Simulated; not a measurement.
## Lattice dynamics of ScBi (model cell, started as zinc blende)

Aim: the vibrations of ScBi (model cell, started as zinc blende), their spectra, and whether the structure is stable.

Method: DFT PBEsol, scalar-relativistic, plane waves, norm-conserving pseudopotentials.

The structure was built from a prototype and need not be the compound's stable phase.

### 1. The starting structure

The structure is cubic, space group F-43m (No. 216). Conventional cell: a = 6.610 Å, b = 6.610 Å, c = 6.610 Å, α = 90.00°, β = 90.00°, γ = 90.00°. Nearest to Sc lie 4 Bi at 2.86 Å. Nearest to Bi lie 4 Sc at 2.86 Å. Farther neighbours are not listed.

### 2. Relaxation

The cell and atoms are relaxed, since residual forces and stress would shift the frequencies.

The input, input.yaml:

```yaml
crystal:
  lattice:
    - [0.0, 3.3051, 3.3051]
    - [3.3051, 0.0, 3.3051]
    - [3.3051, 3.3051, 0.0]
  atoms:
    - { symbol: Sc, position: [0.0, 0.0, 0.0] }
    - { symbol: Bi, position: [0.25, 0.25, 0.25] }
kpoints:
  mp_grid: { grid: [6, 6, 6] }
hamiltonian:
  xc: pbesol
  pseudopotentials: { kind: nc }
scf:
  occupations: { method: gaussian, width: 0.02 }
output:
  forces: true
  stress: true
  eigenvalues: true
relax:
  adjacent_minimum: "off"
  f_tol: 0.005
  max_steps: 80
  cell: { stress_tol: 0.05 }
```

Command:

```console
> dft run input.yaml --threads 4 --pin off --max-ram 10240MiB --backend cpu --events-out ev --progress --plain --runs-dir out
```

Numbers of over 12 decimals in the logs are rounded to 6 here.

Output:

```text
Engine: dft, aarch64-unknown-linux-gnu
Pseudopotentials: kind: nc
Pseudopotential: Sc, nc, valence charge 11, recommended cutoff 1061.244064 eV (normal), Sc.nc.paw (PseudoDojo's, or run here from an input of PseudoDojo's: the run reads no file of this project's for it)
Pseudopotential: Bi, nc, valence charge 15, recommended cutoff 897.975746 eV (normal), Bi.nc.paw (PseudoDojo's, or run here from an input of PseudoDojo's: the run reads no file of this project's for it)
Functional definition: PBEsol
  exchange = pbesol_x
  correlation = pbesol_c
Crystal: 2 atoms, lattice volume = 72.208 Å³
Basis set: ecut = 1061.244064 eV, 5769 PW (Γ), exchange–correlation on 100×100×100 points (8 copies of the dense FFT grid, shifted against one another)
Bands: 17, of which v1, the nominal top of the filled ones, is band 13 counted from 1 (12 counted from 0)
Symmetry: 24 space group operations
Space group: F-43m (ITA 216), of the structure as read, at distance tolerance 4.2e-5 Å
k-points: 16 of 216 (time reversal used)
Non-local potential: Sc, projectors of the file, l = 0: 2, l = 1: 2, l = 2: 2
Non-local potential: Bi, projectors of the file, l = 0: 2, l = 1: 2, l = 2: 2, l = 3: 2
Initial density: superposition of atomic densities (chi_scale 0.1, normalization cell, long waves kept (reshape's long-wave potential 0.00 eV rms))
Initial wavefunctions: pseudopotential atomic-orbital guess
Functional: x = pbesol(κ = 0.804, μ = 0.123457), c = pbesol(β = 0.046)
SCF iter   1: F=—  HF=-3538.317650 eV  |F-HF|=—  |Δ(HF+E_count)|=         —  Δρ=4.01e-2  dr2=1.30e0  ethr=3.10e-3  ⟨swp⟩=5.0  Hψ=1189  notcnv=0
preconditioner: auto → none  [insulator: Δε(μ)=1.085 eV  Ē_g=4.919 eV  σ=0.020 eV  W_gap=1.00  n_scr=14 (ndim 8)  ℏωp=12.4 eV  f_vac=0.000  D(μ)=0.00/eV (n_scr^D=0)  ε∞_Penn≈7.3]
SCF iter   2: F=—  HF=-3538.247875 eV  |F-HF|=—  |Δ(HF+E_count)|=   6.98e-2  Δρ=2.63e-2  dr2=8.89e-1  ethr=3.10e-3  ⟨swp⟩=3.0  Hψ=717  notcnv=0
SCF iter   3: F=—  HF=-3538.036639 eV  |F-HF|=—  |Δ(HF+E_count)|=   2.11e-1  Δρ=1.02e-2  dr2=5.14e-2  ethr=3.10e-3  ⟨swp⟩=3.1  Hψ=463  notcnv=0
SCF iter   4: F=—  HF=-3538.032694 eV  |F-HF|=—  |Δ(HF+E_count)|=   3.95e-3  Δρ=2.73e-3  dr2=4.96e-3  ethr=1.98e-4  ⟨swp⟩=2.1  Hψ=540  notcnv=0
SCF iter   5: F=—  HF=-3538.032118 eV  |F-HF|=—  |Δ(HF+E_count)|=   5.76e-4  Δρ=5.33e-4  dr2=9.39e-5  ethr=1.91e-5  ⟨swp⟩=2.1  Hψ=386  notcnv=0
SCF iter   6: F=—  HF=-3538.032080 eV  |F-HF|=—  |Δ(HF+E_count)|=   3.75e-5  Δρ=9.99e-5  dr2=3.65e-6  ethr=3.61e-7  ⟨swp⟩=2.0  Hψ=462  notcnv=0
SCF iter   7: F=—  HF=-3538.032082 eV  |F-HF|=—  |Δ(HF+E_count)|=   1.19e-6  Δρ=2.15e-5  dr2=4.93e-7  ethr=1.40e-8  ⟨swp⟩=2.0  Hψ=476  notcnv=0
SCF iter   8: F=-3538.032082 eV  HF=-3538.032082 eV  |F-HF|=7.83e-9  |Δ(HF+E_count)|=   7.17e-8  Δρ=4.29e-6  dr2=1.25e-8  ethr=3.85e-10  ⟨swp⟩=7.0  Hψ=1374  notcnv=0
SCF 1 converged in 8 iterations: F = -3538.032082 eV  dr2 = 1.25e-8
relax step   1: F+E_penalty+E_count = -3538.03208159 eV  Δ(F+E_penalty+E_count) = +0.000e0 eV  max|allowed force component| = 5.181e-16 eV/Å  Δτ_max = 0.0000 Å  P = +0.534 GPa  Ω = 72.208 Å³  (8 SCF iters, dr2 threshold 1.00e-7 eV, accepted)
Crystal: 2 atoms, lattice volume = 73.613 Å³
Basis set: ecut = 1061.244064 eV, 5817 PW (Γ), exchange–correlation on 100×100×100 points (8 copies of the dense FFT grid, shifted against one another)
Initial density: handed on by an earlier stage of this run
Initial wavefunctions: those handed on with the density
iter 1 solved again at ethr=8.22e-6 eV; its pass at ethr=3.10e-3 eV (dr2=2.14e-3 eV) is discarded
SCF iter   1: F=—  HF=-3538.033642 eV  |F-HF|=—  |Δ(HF+E_count)|=         —  Δρ=1.07e-3  dr2=1.68e-3  ethr=8.22e-6  ⟨swp⟩=2.1  Hψ=1726  notcnv=0
preconditioner: auto → none  [insulator: Δε(μ)=1.311 eV  Ē_g=5.341 eV  σ=0.020 eV  W_gap=1.00  n_scr=14 (ndim 8)  ℏωp=12.2 eV  f_vac=0.032  D(μ)=0.00/eV (n_scr^D=0)  ε∞_Penn≈6.3]
SCF iter   2: F=—  HF=-3538.033612 eV  |F-HF|=—  |Δ(HF+E_count)|=   2.97e-5  Δρ=1.13e-3  dr2=1.61e-3  ethr=6.45e-6  ⟨swp⟩=2.9  Hψ=553  notcnv=0
SCF iter   3: F=—  HF=-3538.033264 eV  |F-HF|=—  |Δ(HF+E_count)|=   3.48e-4  Δρ=2.18e-4  dr2=3.21e-5  ethr=6.19e-6  ⟨swp⟩=2.0  Hψ=324  notcnv=0
SCF iter   4: F=—  HF=-3538.033200 eV  |F-HF|=—  |Δ(HF+E_count)|=   6.35e-5  Δρ=6.07e-5  dr2=1.08e-6  ethr=1.23e-7  ⟨swp⟩=2.0  Hψ=478  notcnv=0
SCF iter   5: F=-3538.033201 eV  HF=-3538.033201 eV  |F-HF|=1.32e-8  |Δ(HF+E_count)|=   5.84e-8  Δρ=2.01e-5  dr2=6.61e-8  ethr=7.69e-10  ⟨swp⟩=7.6  Hψ=1561  notcnv=0
SCF 2 converged in 5 iterations: F = -3538.033201 eV  dr2 = 6.61e-8
relax step   2: F+E_penalty+E_count = -3538.03320057 eV  Δ(F+E_penalty+E_count) = -1.119e-3 eV  max|allowed force component| = 1.342e-16 eV/Å  Δτ_max = 0.0000 Å  P = -0.243 GPa  Ω = 73.613 Å³  energy of the carried Pulay correction = -1.038e-4 eV  (5 SCF iters, dr2 threshold 2.00e-7 eV, accepted)
Crystal: 2 atoms, lattice volume = 73.168 Å³
iter 1 solved again at ethr=6.46e-7 eV; its pass at ethr=3.10e-3 eV (dr2=1.68e-4 eV) is discarded
SCF iter   1: F=—  HF=-3538.033675 eV  |F-HF|=—  |Δ(HF+E_count)|=         —  Δρ=3.42e-4  dr2=1.63e-4  ethr=6.46e-7  ⟨swp⟩=3.1  Hψ=1856  notcnv=0
preconditioner: auto → none  [insulator: Δε(μ)=1.290 eV  Ē_g=5.329 eV  σ=0.020 eV  W_gap=1.00  n_scr=14 (ndim 8)  ℏωp=12.3 eV  f_vac=0.027  D(μ)=0.00/eV (n_scr^D=0)  ε∞_Penn≈6.3]
SCF iter   2: F=—  HF=-3538.033666 eV  |F-HF|=—  |Δ(HF+E_count)|=   9.30e-6  Δρ=3.55e-4  dr2=1.56e-4  ethr=6.29e-7  ⟨swp⟩=2.0  Hψ=464  notcnv=0
SCF iter   3: F=—  HF=-3538.033633 eV  |F-HF|=—  |Δ(HF+E_count)|=   3.28e-5  Δρ=6.66e-5  dr2=2.79e-6  ethr=6.02e-7  ⟨swp⟩=2.0  Hψ=316  notcnv=0
SCF iter   4: F=—  HF=-3538.033579 eV  |F-HF|=—  |Δ(HF+E_count)|=   5.41e-5  Δρ=1.45e-5  dr2=9.00e-8  ethr=5.67e-10  ⟨swp⟩=5.2  Hψ=1567  notcnv=0
SCF iter   5: F=-3538.033579 eV  HF=-3538.033579 eV  |F-HF|=2.31e-9  |Δ(HF+E_count)|=   2.06e-9  Δρ=4.94e-6  dr2=4.62e-9  ethr=3.46e-10  ⟨swp⟩=3.0  Hψ=1062  notcnv=0
SCF 3 converged in 5 iterations: F = -3538.033579 eV  dr2 = 4.62e-9
relax step   3: F+E_penalty+E_count = -3538.03357889 eV  Δ(F+E_penalty+E_count) = -3.783e-4 eV  max|allowed force component| = 3.747e-16 eV/Å  Δτ_max = 0.0000 Å  P = -0.005 GPa  Ω = 73.168 Å³  energy of the carried Pulay correction = -7.114e-5 eV  (5 SCF iters, dr2 threshold 1.48e-7 eV, accepted)
Initial wavefunctions: pseudopotential atomic-orbital guess (no wavefunctions were taken with the density)
iter 1 solved again at ethr=2.96e-7 eV; its pass at ethr=3.10e-3 eV (dr2=7.70e-5 eV) is discarded
SCF iter   1: F=—  HF=-3538.033715 eV  |F-HF|=—  |Δ(HF+E_count)|=         —  Δρ=1.35e-5  dr2=8.59e-9  ethr=2.96e-7  ⟨swp⟩=4.6  Hψ=2252  notcnv=0
eigensolver tolerance schedule: the retry pair's looser diagonalisation over-reported the residual by 8957.48 of it (diagonalisation noise at 5.93 of the residual, at the tolerance the schedule requests for it); recorded, not acted on — ethr = c·dr2/N_el stays at c = 1.0e-1
preconditioner: auto → none  [insulator: Δε(μ)=1.294 eV  Ē_g=5.336 eV  σ=0.020 eV  W_gap=1.00  n_scr=14 (ndim 8)  ℏωp=12.3 eV  f_vac=0.028  D(μ)=0.00/eV (n_scr^D=0)  ε∞_Penn≈6.3]
SCF iter   2: F=—  HF=-3538.033659 eV  |F-HF|=—  |Δ(HF+E_count)|=   5.52e-5  Δρ=6.69e-6  dr2=2.19e-9  ethr=3.31e-11  ⟨swp⟩=3.9  Hψ=809  notcnv=0
SCF iter   3: F=—  HF=-3538.033659 eV  |F-HF|=—  |Δ(HF+E_count)|=   9.10e-9  Δρ=5.51e-7  dr2=7.27e-11  ethr=8.41e-12  ⟨swp⟩=2.0  Hψ=480  notcnv=0
SCF iter   4: F=—  HF=-3538.033659 eV  |F-HF|=—  |Δ(HF+E_count)|=  1.36e-11  Δρ=1.72e-7  dr2=2.94e-11  ethr=1.00e-12  ⟨swp⟩=8.8  Hψ=1753  notcnv=0
SCF iter   5: F=-3538.033659 eV  HF=-3538.033659 eV  |F-HF|=4.55e-13  |Δ(HF+E_count)|=  3.64e-12  Δρ=9.34e-8  dr2=2.22e-12  ethr=1.00e-12  ⟨swp⟩=6.1  Hψ=1200  notcnv=0
SCF 4 converged in 5 iterations: F = -3538.033659 eV  dr2 = 2.22e-12
relax step   4: F+E_penalty+E_count = -3538.03365932 eV  Δ(F+E_penalty+E_count) = -8.043e-5 eV  max|allowed force component| = 3.608e-16 eV/Å  Δτ_max = 0.0000 Å  P = -0.002 GPa  Ω = 73.168 Å³  stress off target by 1.94e-3 GPa  SCF on the basis re-selected at this cell (its energy is not comparable with the rows above)  (5 SCF iters)
basis re-selected at this cell: Δ(F+E_penalty+E_count) = -8.043e-5 eV, ΔP = +0.003 GPa vs the last step (what re-selecting the basis moved, of the pressure what is left beyond the Pulay correction that the steps carried, after the strain that the cell walked since its last selection, with what the two solves' SCF thresholds leave and, on support functions, any second-order correction that the steps lacked; it is no m [...]
SCF converged after 5 iterations
Free energy (F): -3538.033659 eV
Harris-Foulkes:  -3538.033659 eV  (|F-HF|=4.55e-13)
Internal energy: -3538.033659 eV  (E = F + TS)
E sigma→0 (E₀):  -3538.033659 eV
Fermi energy:    6.563627 eV
--- Per-component energies (eV) ---
  E_band       = -342.019675
  E_kinetic    = 1540.643507
  E_local      = -2879.862666  (includes V_loc(G=0)·N_el)
  E_nonlocal   = -351.613801
  E_hartree    = 955.277878
  E_xc         = -795.228346
  E_vxc        = -561.742473  (∫ρ·V_xc dr)
  E_ewald      = -2007.250231
  E_smearing   = -0.000000  (= −TS)
  E_closure    = 0.000000  (closes the sum)
  Σ components = -3538.033659   (vs F -3538.033659, Δ=0.00e0)
--- Forces (eV/Å), atoms counted from 1 ---
  atom   1  Sc    -0.00000000    -0.00000000    -0.00000000
  atom   2  Bi     0.00000000     0.00000000     0.00000000
  max |Σ_I F_I| component: 4.63e-16 eV/Å
--- Stress (GPa, compression-positive) ---
       -0.001945      -0.000000      -0.000000
       -0.000000      -0.001945       0.000000
       -0.000000      -0.000000      -0.001945
  P = ⅓ Tr σ = -0.0019 GPa (-0.019 kbar)
--- Band table (eV; the first three rows and the last of 16) ---
  k-point 0: bands = [... 9 lower, -3.7542, 5.6600, 5.6600, 5.6600, 8.1093, 8.1093, 8.6644, 11.3484]
  k-point 1: bands = [... 9 lower, -3.6335, 5.0529, 5.7103, 5.7103, 8.0596, 8.0596, 9.2391, 10.3960]
  k-point 2: bands = [... 9 lower, -3.3721, 4.2045, 5.7891, 5.7891, 8.0909, 8.0909, 8.6556, 10.1654]
  k-point 15: bands = [... 9 lower, -3.0545, 4.2578, 5.2005, 5.7560, 7.3020, 8.1003, 8.2980, 8.6499]
--- Relaxed structure (3 steps of the walk, 3 accepted, 1 SCFs on fresh bases) ---
  F+E_penalty+E_count = -3538.03365932 eV   max|allowed force component| = 3.608e-16 eV/Å   (the final SCF, on the basis selected at the relaxed cell)
  cell:  # Å, volume = 73.1680 Å³
    - [0, 3.319686, 3.319686]
    - [3.319686, 0, 3.319686]
    - [3.319686, 3.319686, 0]
  atoms:
    - { symbol: Sc, position: [0, 0, 0] }
    - { symbol: Bi, position: [0.25, 0.25, 0.25] }
```

Wall time 6.5 s (4 threads of Arm Neoverse V2, shared host); peak memory 0.64 GiB; 24 s of CPU time.

Step by step:

```csv
step,energy less that of the first step (eV),largest force component (eV/Å),pressure (GPa),volume (Å³)
1,0.0000,0.0000,0.53,72.21
2,-0.0011,0.0000,-0.24,73.61
3,-0.0015,0.0000,0.00,73.17
4*,-0.0016,0.0000,0.00,73.17
```

Relaxation steps marked * repeat the geometry before them on a plane-wave basis chosen anew for their cell, so energy and pressure can jump there.

Forces are held to the 24 operations that the run works with; a distortion that breaks them can't arise in this run.

```csv
"conventional cell, symmetrised",before,after,change
a (Å),6.610,6.639,+0.4 %
b (Å),6.610,6.639,+0.4 %
c (Å),6.610,6.639,+0.4 %
volume (Å³/atom),36.10,36.58,+1.3 %
```

Final coordinates:

```xyz
2
Lattice="0.0000 3.3197 3.3197 3.3197 0.0000 3.3197 3.3197 3.3197 0.0000" Properties=species:S:1:pos:R:3 pbc="T T T"
Sc    0.0000    0.0000    0.0000
Bi    1.6598    1.6598    1.6598
```

This step gave:

```yaml
pressure: -0.001945 GPa
gap_on_the_k_mesh: 1.294 eV
volume_per_atom: 36.58 Å³
direct_gap_on_mesh: 1.294 eV
```

In this step the volume went from 36.10 to 36.58 Å³/atom.

### 3. Relaxing to small forces for the phonons

Phonons need a cell at rest on their own settings, so the relaxation is repeated with tight tolerances on forces and stress on the k mesh and occupations of the first response run.

input.yaml, the sections that differ from step 2:

```yaml
crystal:
  lattice:
    - [0.0, 3.3196857939, 3.3196857939]
    - [3.3196857939, 0.0, 3.3196857939]
    - [3.3196857939, 3.3196857939, 0.0]
  atoms:
    - { symbol: Sc, position: [0.0, 0.0, 0.0] }
    - { symbol: Bi, position: [0.25, 0.25, 0.25] }
kpoints:
  mp_grid: { grid: [8, 8, 8] }
scf:
  occupations: { method: fixed }
relax:
  adjacent_minimum: "off"
  f_tol: 0.001
  max_steps: 60
  cell: { stress_tol: 0.01 }
# hamiltonian, output: as in step 2
```

Output:

```text
[...]
Crystal: 2 atoms, lattice volume = 73.168 Å³
Basis set: ecut = 1061.244064 eV, 5769 PW (Γ), exchange–correlation on 100×100×100 points (8 copies of the dense FFT grid, shifted against one another)
Bands: 17, of which v1, the nominal top of the filled ones, is band 13 counted from 1 (12 counted from 0)
Symmetry: 24 space group operations
[...]
k-point 28: bands = [... 9 lower, -3.0543, 4.6646, 4.6962, 5.7091, 7.3257, 8.0886, 8.2994, 8.6651]
--- Relaxed structure (1 steps of the walk, 1 accepted, 1 SCFs on fresh bases) ---
[...]
cell:  # Å, volume = 73.1680 Å³
    - [0.0, 3.3196857939, 3.3196857939]
    - [3.3196857939, 0.0, 3.3196857939]
    - [3.3196857939, 3.3196857939, 0.0]
  atoms:
    - { symbol: Sc, position: [0.0, 0.0, 0.0] }
    - { symbol: Bi, position: [0.25, 0.25, 0.25] }
[key lines of the parts left out:]
SCF converged after 6 iterations
Free energy (F): -3538.033713 eV
Fermi energy:    5.916458 eV
P = ⅓ Tr σ = -0.0022 GPa (-0.022 kbar)
```

Run time: 5.9 s. Hardware: 4 threads; peak memory 0.68 GiB.

Little changed from the start: no atom moved by 0.005 Å and no cell edge by 0.1 %.

This step gave:

```yaml
pressure: -0.002226 GPa
```

The forces vanish by symmetry and the pressure is -0.002 GPa, within the tolerances set. The cell now holds 36.58 Å³/atom.

(Continued in part 2 of 3.)

[Logs are printed without paths, hosts, clocks, repeated set-up lines and the standing remarks that a program may print on its own settings, such as how far it seeks lower states.]

[Hosts, paths, dates, database ids (printed as entryN), source tags and the programs' standing remarks are cut or masked in the printed files.]
